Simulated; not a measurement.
# Stack of 1T-SnBr2 under TiSi2P4, upper layer turned by 180° in a perpendicular field, part 3 of 5

Aim: how the stack of 1T-SnBr2 under TiSi2P4, upper layer turned by 180° screens a field along its normal, and what the field does to its bands. A positive field points along +c.

Plane-wave DFT, PBE-D4, built-in PAW (the session's first sound run).

So far, gap along the path (eV): step 3 (single point, field 0, start network) 0.251; step 4 (field 0.1 V/Å) 0.251; step 5 (field -0.1 V/Å) 0.196; step 6 (field 0.2 V/Å) 0.251; step 7 (field -0.2 V/Å) 0.138.

### Step 8. Single point, field 0.35 V/Å

input.yaml

```yaml
crystal:
  lattice:
    - [3.609215073, 0.0, 0.0]
    - [-1.8046075365, 3.1256719409, 0.0]
    - [0.0, 0.0, 34.9247460543]
  atoms:
    - { symbol: Br, position: [0.6666666667, 0.3333333333, 0.2576969346] }
    - { symbol: Sn, position: [0.0, 0.0, 0.3169262618] }
    - { symbol: Br, position: [0.3333333333, 0.6666666667, 0.3763205245] }
    - { symbol: P, position: [0.3333333333, 0.6666666667, 0.4787991933] }
    - { symbol: Si, position: [0.0, 0.0, 0.5066333335] }
    - { symbol: P, position: [0.0, 0.0, 0.5709157329] }
    - { symbol: Ti, position: [0.3333333333, 0.6666666667, 0.6105322172] }
    - { symbol: P, position: [0.0, 0.0, 0.6501533382] }
    - { symbol: Si, position: [0.0, 0.0, 0.7144459239] }
    - { symbol: P, position: [0.3333333333, 0.6666666667, 0.7423030654] }
kpoints:
  mp_grid: { grid: [18, 18, 1] }
  band_path:
    path: [[0, 0, 0], [0.5, 0, 0], [0.33333333, 0.33333333, 0], [0, 0, 0]]
    npoints: 16
hamiltonian:
  xc: pbe
  dispersion: d4
scf:
  occupations: { method: fermi_dirac, width: 0.02585 }
  convergence: { dr2_threshold: 1.0e-10 }
efield:
  axis: 3
  dipole_correction: true
  ramp_position: 0.948
  ramp_width: 0.1003
  amplitude: 0.35
output:
  dos: { projected: true, e_range: [-6, 5] }
  bader: true
  write_potential: true
  write_density: true
  volumetric_format: npy
  elf: true
```

Started as:

```console
$ dft run input.yaml --threads 4 --pin off --max-ram 12288MiB --backend cpu --events-out ev --progress --plain --runs-dir out
```

Numbers of over 12 decimals in the logs are rounded to 6 here.

Log:

```text
[...]
Crystal: 10 atoms, lattice volume = 393.994 Å³
Basis set: ecut = 420 eV, 7617 PW (Γ)
Bands: 44, of which v1, the nominal top of the filled ones, is band 34 counted from 1 (33 counted from 0)
Symmetry: 6 space group operations
[...]
k-points: 37 of 324 (time reversal used)
[...]
--- Bader charges: 10 sites ---
  site symbol  charge [e]  shift [e]
     0     Br     -0.5204     0.0000
     1     Sn      1.0006     0.0000
     2     Br     -0.5009     0.0000
     3      P     -1.2497     0.0202
     4     Si      1.7342     0.0281
     5      P     -1.2425     0.0076
     6     Ti      1.5201     0.0006
     7      P     -1.2462     0.0076
     8     Si      1.7271     0.0282
     9      P     -1.2222     0.0203
  estimated error of the sums over rays = 7.4e-4 e
[key lines of the parts left out:]
SCF converged after 18 iterations
Free energy (F): -18391.546947 eV
Fermi energy:    1.411766 eV
Dipole field:    D = 0.179327 V/Å  (p = 0.390456 e·Å, saw-weighted, corrected)
```

It took 51 s on 4 threads of Intel Xeon Platinum 8488C (Sapphire Rapids), shared host; peak memory 1.3 GiB.

The dipole is 0.390 e·Å, 0.386 e·Å from its value without field, and the gap 0.250 eV.

### Step 9. Response, atoms held

This step: plane-wave DFT, PBE-D4, built-in PAW; response to a field along the normal, atoms held.

The dipoles give the slope, and the difference of two potentials shows where the field is screened.

This step gave:

| Property | Result |
| --- | --- |
| equivalent conductor thickness p/(ε₀AE) | 17.79 Å |
| distance between the outer atoms | 16.92 Å |

Dipole of the cell against applied field:

```
applied field (V/Å)  dipole of the cell (e·Å)
             -0.200                    -0.220
             -0.100                    -0.107
              0.000                   0.00448
              0.100                     0.115
              0.200                     0.225
              0.350                     0.390
```

Local field over the applied field, running mean. From the potentials at -0.1 and 0.1 V/Å; running mean over 2.5 Å. Local field over applied field against z:

```
z (Å)  local field over applied field
    5                           0.997
    6                           0.972
    7                           0.824
    8                           0.487
    9                           0.169
   10                          0.0590
   11                          0.0518
   12                          0.0376
   13                          0.0817
   14                           0.237
   15                           0.308
   16                           0.196
   17                          0.0588
   18                          0.0480
   19                          0.0522
   20                          0.0241
   21                          0.0131
   22                          0.0246
   23                          0.0455
   24                          0.0801
   25                          0.0693
   26                           0.150
   27                           0.466
   28                           0.802
   29                           0.965
   30                           0.996
```

Electrons, planar mean, per unit field. Induced electron density against z:

```
z (Å)  induced electron density (e/Å³ per V/Å)
  4.5                                   4.0e-6
  5.0                                   1.3e-5
  5.5                                   4.1e-5
  6.0                                   1.2e-4
  6.5                                   3.6e-4
  7.0                                   9.6e-4
  7.5                                  0.00231
  8.0                                  0.00378
  8.5                                  0.00232
  9.0                                   6.1e-4
  9.5                                   2.9e-4
 10.0                                  -5.8e-4
 10.5                                   2.7e-5
 11.0                                   2.4e-4
 11.5                                   1.8e-4
 12.0                                   1.5e-4
 12.5                                  -1.4e-5
 13.0                                  -2.1e-4
 13.5                                 -0.00106
 14.0                                 -0.00224
 14.5                                 -0.00117
 15.0                                   4.8e-4
 15.5                                  0.00184
 16.0                                  0.00177
 16.5                                   3.8e-4
 17.0                                   6.0e-4
 17.5                                  -3.4e-4
 18.0                                  -9.4e-4
 18.5                                   3.0e-4
 19.0                                   3.7e-4
 19.5                                   1.7e-4
 20.0                                   6.3e-4
 20.5                                  -3.5e-4
 21.0                                  -7.1e-4
 21.5                                   4.2e-4
 22.0                                   8.5e-4
 22.5                                  -7.7e-4
 23.0                                  -6.0e-4
 23.5                                  -2.1e-4
 24.0                                  -5.4e-4
 24.5                                   7.1e-4
 25.0                                  0.00109
 25.5                                  -7.3e-4
 26.0                                  -6.0e-4
 26.5                                 -0.00211
 27.0                                 -0.00354
 27.5                                 -0.00244
 28.0                                 -0.00114
 28.5                                  -4.5e-4
 29.0                                  -1.7e-4
 29.5                                  -5.7e-5
 30.0                                  -1.8e-5
 30.5                                  -5.7e-6
```

The smaller of the gaps on the path and on the k-mesh, counted as 0 under 0.03 eV. Gap against applied field:

```
applied field (V/Å)  gap (eV)
             -0.200     0.138
             -0.100     0.196
              0.000     0.251
              0.100     0.251
              0.200     0.251
              0.350     0.250
```

By hand: between -0.1 and 0.1 V/Å the dipole changes by 0.2218 e·Å, a slope of 1.109 e·Å²/V. A perfect conductor of thickness t has p = ε₀AEt, so t = 180.95 × 1.109 / 11.281 = 17.79 Å (e/ε₀ = 180.95 V·Å, A in Å²).

The induced dipole is that of a conductor 17.79 Å thick.

### Step 10. Field on, atoms free, field 0.1 V/Å

This step: plane-wave DFT, PBE-D4, built-in PAW.

Now the atoms may follow the field. A weak field makes forces of meV/Å to tens of meV/Å, so the force tolerance is set well below the usual one.

input.yaml: that of step 8 with these lines changed.

```diff
@@ -17,6 +17,3 @@
 kpoints:
-  mp_grid: { grid: [18, 18, 1] }
-  band_path:
-    path: [[0, 0, 0], [0.5, 0, 0], [0.33333333, 0.33333333, 0], [0, 0, 0]]
-    npoints: 16
+  mp_grid: { grid: [12, 12, 1] }
 hamiltonian:
@@ -30,8 +27,9 @@
   dipole_correction: true
-  ramp_position: 0.948
-  ramp_width: 0.1003
-  amplitude: 0.35
+  ramp_position: 0.9648
+  ramp_width: 0.0667
+  amplitude: 0.1
+relax:
+  f_tol: 0.001
+  max_steps: 60
 output:
-  dos: { projected: true, e_range: [-6, 5] }
-  bader: true
   write_potential: true
@@ -39,2 +37 @@
   volumetric_format: npy
-  elf: true
```

Log:

```text
[...]
Crystal: 10 atoms, lattice volume = 393.994 Å³
Basis set: ecut = 420 eV, 7617 PW (Γ), exchange–correlation on 50×50×480 points (8 copies of the dense FFT grid, shifted against one another)
Bands: 44, of which v1, the nominal top of the filled ones, is band 34 counted from 1 (33 counted from 0)
Symmetry: 6 space group operations
[...]
k-points: 19 of 144 (time reversal used)
[...]
SCF iter   1: F=—  HF=-18393.489503 eV  |F-HF|=—  |Δ(HF+E_count)|=         —  Δρ=3.01e-2  dr2=6.61e1  ethr=3.10e-3  p=0.119 e·Å  D=5.47e-2 V/Å  ΔV_dip=-1.91 eV  dr2_dipole=2.80e1  V_vac-E_F(+/−)=7.30/6.02 eV  ⟨swp⟩=8.7  Hψ=4466  notcnv=0  defer=9
[...]
SCF iter  18: F=-18391.483520 eV  HF=-18391.483520 eV  |F-HF|=2.73e-10  |Δ(HF+E_count)|=  4.87e-10  Δρ=1.01e-7  dr2=4.43e-11  ethr=1.00e-12  p=0.115 e·Å  D=5.28e-2 V/Å  ΔV_dip=-1.84 eV  dr2_dipole=2.76e-12  V_vac-E_F(+/−)=6.26/4.91 eV  ⟨swp⟩=8.1  Hψ=4717  notcnv=0
SCF 1 converged in 18 iterations: F = -18391.483520 eV  dr2 = 4.43e-11
[...]
relax step   1: F+E_penalty+E_count = -18391.48352038 eV  Δ(F+E_penalty+E_count) = +0.000e0 eV  max|allowed force component| = 2.968e-2 eV/Å  Δτ_max = 0.0000 Å  (18 SCF iters, accepted)
[...]
SCF iter  11: F=-18391.483532 eV  HF=-18391.483532 eV  |F-HF|=7.28e-11  |Δ(HF+E_count)|=  4.37e-11  Δρ=6.78e-8  dr2=6.49e-11  ethr=1.00e-12  p=0.117 e·Å  D=5.38e-2 V/Å  ΔV_dip=-1.88 eV  dr2_dipole=1.46e-11  V_vac-E_F(+/−)=6.26/4.94 eV  ⟨swp⟩=7.6  Hψ=4320  notcnv=0
SCF 2 converged in 11 iterations: F = -18391.483532 eV  dr2 = 6.49e-11
relax step   2: F+E_penalty+E_count = -18391.48353163 eV  Δ(F+E_penalty+E_count) = -1.125e-5 eV  max|allowed force component| = 3.159e-2 eV/Å  Δτ_max = 0.0061 Å  (11 SCF iters, accepted)
SCF iter   1: F=—  HF=-18391.483596 eV  |F-HF|=—  |Δ(HF+E_count)|=         —  Δρ=6.59e-5  dr2=2.63e-4  ethr=3.10e-6  p=0.117 e·Å  D=5.38e-2 V/Å  ΔV_dip=-1.88 eV  dr2_dipole=4.20e-5  V_vac-E_F(+/−)=6.26/4.94 eV  ⟨swp⟩=2.4  Hψ=1598  notcnv=0  defer=60
[...]
SCF iter  10: F=-18391.483581 eV  HF=-18391.483581 eV  |F-HF|=3.64e-12  |Δ(HF+E_count)|=  4.00e-11  Δρ=6.83e-8  dr2=3.34e-11  ethr=1.00e-12  p=0.116 e·Å  D=5.33e-2 V/Å  ΔV_dip=-1.86 eV  dr2_dipole=1.20e-13  V_vac-E_F(+/−)=6.26/4.93 eV  ⟨swp⟩=7.8  Hψ=4443  notcnv=0
SCF 3 converged in 10 iterations: F = -18391.483581 eV  dr2 = 3.34e-11
relax step   3: F+E_penalty+E_count = -18391.48358098 eV  Δ(F+E_penalty+E_count) = -4.935e-5 eV  max|allowed force component| = 2.083e-3 eV/Å  Δτ_max = 0.0026 Å  (10 SCF iters, accepted)
[...]
relax step   4: F+E_penalty+E_count = -18391.48356039 eV  Δ(F+E_penalty+E_count) = +2.059e-5 eV  max|allowed force component| = 1.940e-2 eV/Å  Δτ_max = 0.0013 Å  (9 SCF iters, rejected (line search))
SCF iter   1: F=—  HF=-18391.483571 eV  |F-HF|=—  |Δ(HF+E_count)|=         —  Δρ=4.75e-5  dr2=5.90e-5  ethr=6.18e-7  p=0.116 e·Å  D=5.35e-2 V/Å  ΔV_dip=-1.87 eV  dr2_dipole=9.98e-6  V_vac-E_F(+/−)=6.25/4.93 eV  ⟨swp⟩=2.4  Hψ=1543  notcnv=0  defer=60
[...]
SCF iter   9: F=-18391.483582 eV  HF=-18391.483582 eV  |F-HF|=2.91e-11  |Δ(HF+E_count)|=  1.96e-10  Δρ=7.40e-8  dr2=3.68e-11  ethr=1.00e-12  p=0.116 e·Å  D=5.33e-2 V/Å  ΔV_dip=-1.86 eV  dr2_dipole=1.09e-12  V_vac-E_F(+/−)=6.26/4.93 eV  ⟨swp⟩=8.1  Hψ=4683  notcnv=0
SCF 5 converged in 9 iterations: F = -18391.483582 eV  dr2 = 3.68e-11
relax step   5: F+E_penalty+E_count = -18391.48358151 eV  Δ(F+E_penalty+E_count) = -5.312e-7 eV  max|allowed force component| = 1.345e-4 eV/Å  Δτ_max = 0.0006 Å  (9 SCF iters, accepted)
[...]
the band table was solved once a step of the walk had ended and its energy, with any forces and stress, was formed, with the checks that follow a solve (4841 applications of the Hamiltonian). They found nothing against the state; the energy, forces and stress were not computed again (output.eigenvalues in the input reference)
SCF converged after 9 iterations
Free energy (F): -18391.483582 eV
[...]
Internal energy: -18391.483453 eV  (E = F + TS)
E sigma→0 (E₀):  -18391.483517 eV
Entropy (-TS):   -0.000128 eV (-0.013 meV/atom)
Fermi energy:    1.275030 eV
Dipole field:    D = 0.053333 V/Å  (p = 0.116124 e·Å, saw-weighted, corrected)
Work function:   not extracted (applied field tilts the vacuum); planar V_es + V_field profile in the machine report
[...]
--- Forces (eV/Å), atoms counted from 1 ---
  atom   1  Br    -0.00000000     0.00000000    -0.00006709
  atom   2  Sn     0.00000000    -0.00000000     0.00003455
  atom   3  Br     0.00000000    -0.00000000    -0.00013435
  atom   4  P     -0.00000000     0.00000000     0.00008699
  atom   5  Si     0.00000000    -0.00000000    -0.00009564
  atom   6  P     -0.00000000     0.00000000     0.00001861
  atom   7  Ti     0.00000000     0.00000000     0.00002052
  atom   8  P      0.00000000     0.00000000     0.00010372
  atom   9  Si     0.00000000    -0.00000000    -0.00004168
  atom  10  P     -0.00000000     0.00000000     0.00007565
  max |Σ_I F_I| component: 1.27e-6 eV/Å
--- Band table (eV; the first three rows and the last of 19) ---
  k-point 0: bands = [... 30 lower, 0.3526, 1.0061, 1.1489, 1.1489, 2.1845, 3.7041, 3.8175, 3.8527, ... 6 higher]
  k-point 1: bands = [... 30 lower, 0.5369, 0.9539, 1.0494, 1.1012, 2.2103, 3.6822, 3.8260, 4.0204, ... 6 higher]
  k-point 2: bands = [... 30 lower, 0.4570, 0.6992, 0.8044, 1.0379, 2.0621, 3.4489, 3.5102, 4.0910, ... 6 higher]
  k-point 18: bands = [... 30 lower, -0.9803, -0.0124, 0.1351, 0.8334, 2.2362, 2.8272, 2.8560, 2.9207, ... 6 higher]
--- Relaxed structure (5 steps of the walk, 4 accepted, 0 SCFs on fresh bases) ---
  F+E_penalty+E_count = -18391.48358151 eV   max|allowed force component| = 1.345e-4 eV/Å
  atoms:
    - { symbol: Br, position: [0.666667, 0.333333, 0.257532] }
    - { symbol: Sn, position: [-7.481657238788144e-18, -3.145631903018449e-17, 0.316862] }
    - { symbol: Br, position: [0.333333, 0.666667, 0.376215] }
    - { symbol: P, position: [0.333333, 0.666667, 0.478843] }
    - { symbol: Si, position: [-7.337775980184378e-18, -3.145631903018445e-17, 0.506685] }
    - { symbol: P, position: [-7.360780972062516e-18, -3.145631903018445e-17, 0.570949] }
    - { symbol: Ti, position: [0.333333, 0.666667, 0.610590] }
    - { symbol: P, position: [-7.352392335088424e-18, -3.145631903018445e-17, 0.650193] }
    - { symbol: Si, position: [-7.31869206179162e-18, -3.145631903018445e-17, 0.714513] }
    - { symbol: P, position: [0.333333, 0.666667, 0.742346] }
```

Elapsed: 32 s, on 4 threads; peak memory 0.96 GiB.

Relaxation path:

```
step  energy less that of the first step (eV)  largest force component (eV/Å)
   1                                   0.0000                          0.0297
   2                                   0.0000                          0.0316
   3                                  -0.0001                          0.0021
   4                                   0.0000                          0.0194
   5                                  -0.0001                          0.0001
```

Relaxation step 4 was tried and not accepted.

The run keeps the 6 symmetry operations that it works with, so distortions that break them were not tested.

The relaxed structure:

```xyz
10
Lattice="3.6092 0.0000 0.0000 -1.8046 3.1257 0.0000 0.0000 0.0000 34.9247" Properties=species:S:1:pos:R:3
Br    1.8046    1.0419    8.9942
Sn    0.0000    0.0000   11.0663
Br    0.0000    2.0838   13.1392
P     0.0000    2.0838   16.7235
Si    0.0000    0.0000   17.6958
P     0.0000    0.0000   19.9402
Ti    0.0000    2.0838   21.3247
P     0.0000    0.0000   22.7078
Si    0.0000    0.0000   24.9542
P     0.0000    2.0838   25.9262
```

Numbers from this step:

```
energy at zero smearing : -18391.4835 eV
dipole along the normal : 0.1161 e·Å
```

The relaxation took 5 steps and lowered the energy by 6.1e-5 eV; the largest force on the free atoms ends at 1.3e-4 eV/Å.

The dipole is 0.116 e·Å, 0.112 e·Å from its value without field, and the gap on the mesh 0.251 eV.

### Step 11. Relaxing in the field, field -0.1 V/Å

The opposite sign, again from the field-free geometry; the difference of the two cancels what relaxes without a field.

input.yaml: that of step 10 with these lines changed.

```diff
@@ -29,3 +29,3 @@
   ramp_width: 0.0667
-  amplitude: 0.1
+  amplitude: -0.1
 relax:
```

Log:

```text
[...]
Crystal: 10 atoms, lattice volume = 393.994 Å³
Basis set: ecut = 420 eV, 7617 PW (Γ), exchange–correlation on 50×50×480 points (8 copies of the dense FFT grid, shifted against one another)
Bands: 44, of which v1, the nominal top of the filled ones, is band 34 counted from 1 (33 counted from 0)
Symmetry: 6 space group operations
[...]
- { symbol: P, position: [0.333333, 0.666667, 0.478849] }
    - { symbol: Si, position: [-7.366507857519722e-18, -3.145631903018445e-17, 0.506662] }
    - { symbol: P, position: [-7.321381040596801e-18, -3.145631903018445e-17, 0.570980] }
    - { symbol: Ti, position: [0.333333, 0.666667, 0.610564] }
    - { symbol: P, position: [-7.31652440622756e-18, -3.145631903018445e-17, 0.650222] }
[...]
- { symbol: P, position: [0.333333, 0.666667, 0.742362] }
[key lines of the parts left out:]
SCF converged after 7 iterations
Free energy (F): -18391.482773 eV
Fermi energy:    1.227083 eV
Dipole field:    D = -0.049894 V/Å  (p = -0.108636 e·Å, saw-weighted, corrected)
```

Run time: 29 s. Hardware: 4 threads; peak memory 0.96 GiB; 1.9 min of CPU time.

The steps of the relaxation:

```
step  energy less that of the first step (eV)  largest force component (eV/Å)
   1                                   0.0000                          0.0398
   2                                   0.0000                          0.0420
   3                                  -0.0001                          0.0026
   4                                  -0.0001                          0.0004
```

Forces are held to the 6 operations that the run works with; a distortion that breaks them can't arise in this run.

The relaxed structure:

```xyz
10
Lattice="3.6092 0.0000 0.0000 -1.8046 3.1257 0.0000 0.0000 0.0000 34.9247" Properties=species:S:1:pos:R:3
Br    1.8046    1.0419    8.9974
Sn    0.0000    0.0000   11.0625
Br    0.0000    2.0838   13.1397
P     0.0000    2.0838   16.7237
Si    0.0000    0.0000   17.6950
P     0.0000    0.0000   19.9413
Ti    0.0000    2.0838   21.3238
P     0.0000    0.0000   22.7088
Si    0.0000    0.0000   24.9531
P     0.0000    2.0838   25.9268
```

This step gave:

- energy at zero smearing: -18391.4825 eV
- dipole along the normal: -0.1086 e·Å

The relaxation took 4 steps and lowered the energy by 9.7e-5 eV; the largest force on the free atoms ends at 3.6e-4 eV/Å.

The dipole is -0.109 e·Å, -0.113 e·Å from its value without field, and the gap on the mesh 0.205 eV.

(Part 3 of 5 ends here.)

[Logs are printed without paths, hosts, clocks, repeated set-up lines and the standing remarks that a program may print on its own settings, such as how far it seeks lower states.]

[Hosts, paths, dates, database ids (printed as entryN), source tags and the programs' standing remarks are cut or masked in the printed files.]

[Maps of the electrostatic potential energy from the program leave out the sawtooth potential of an applied field or a dipole correction, so their vacuum need not be flat; planar profiles and work functions include it.]
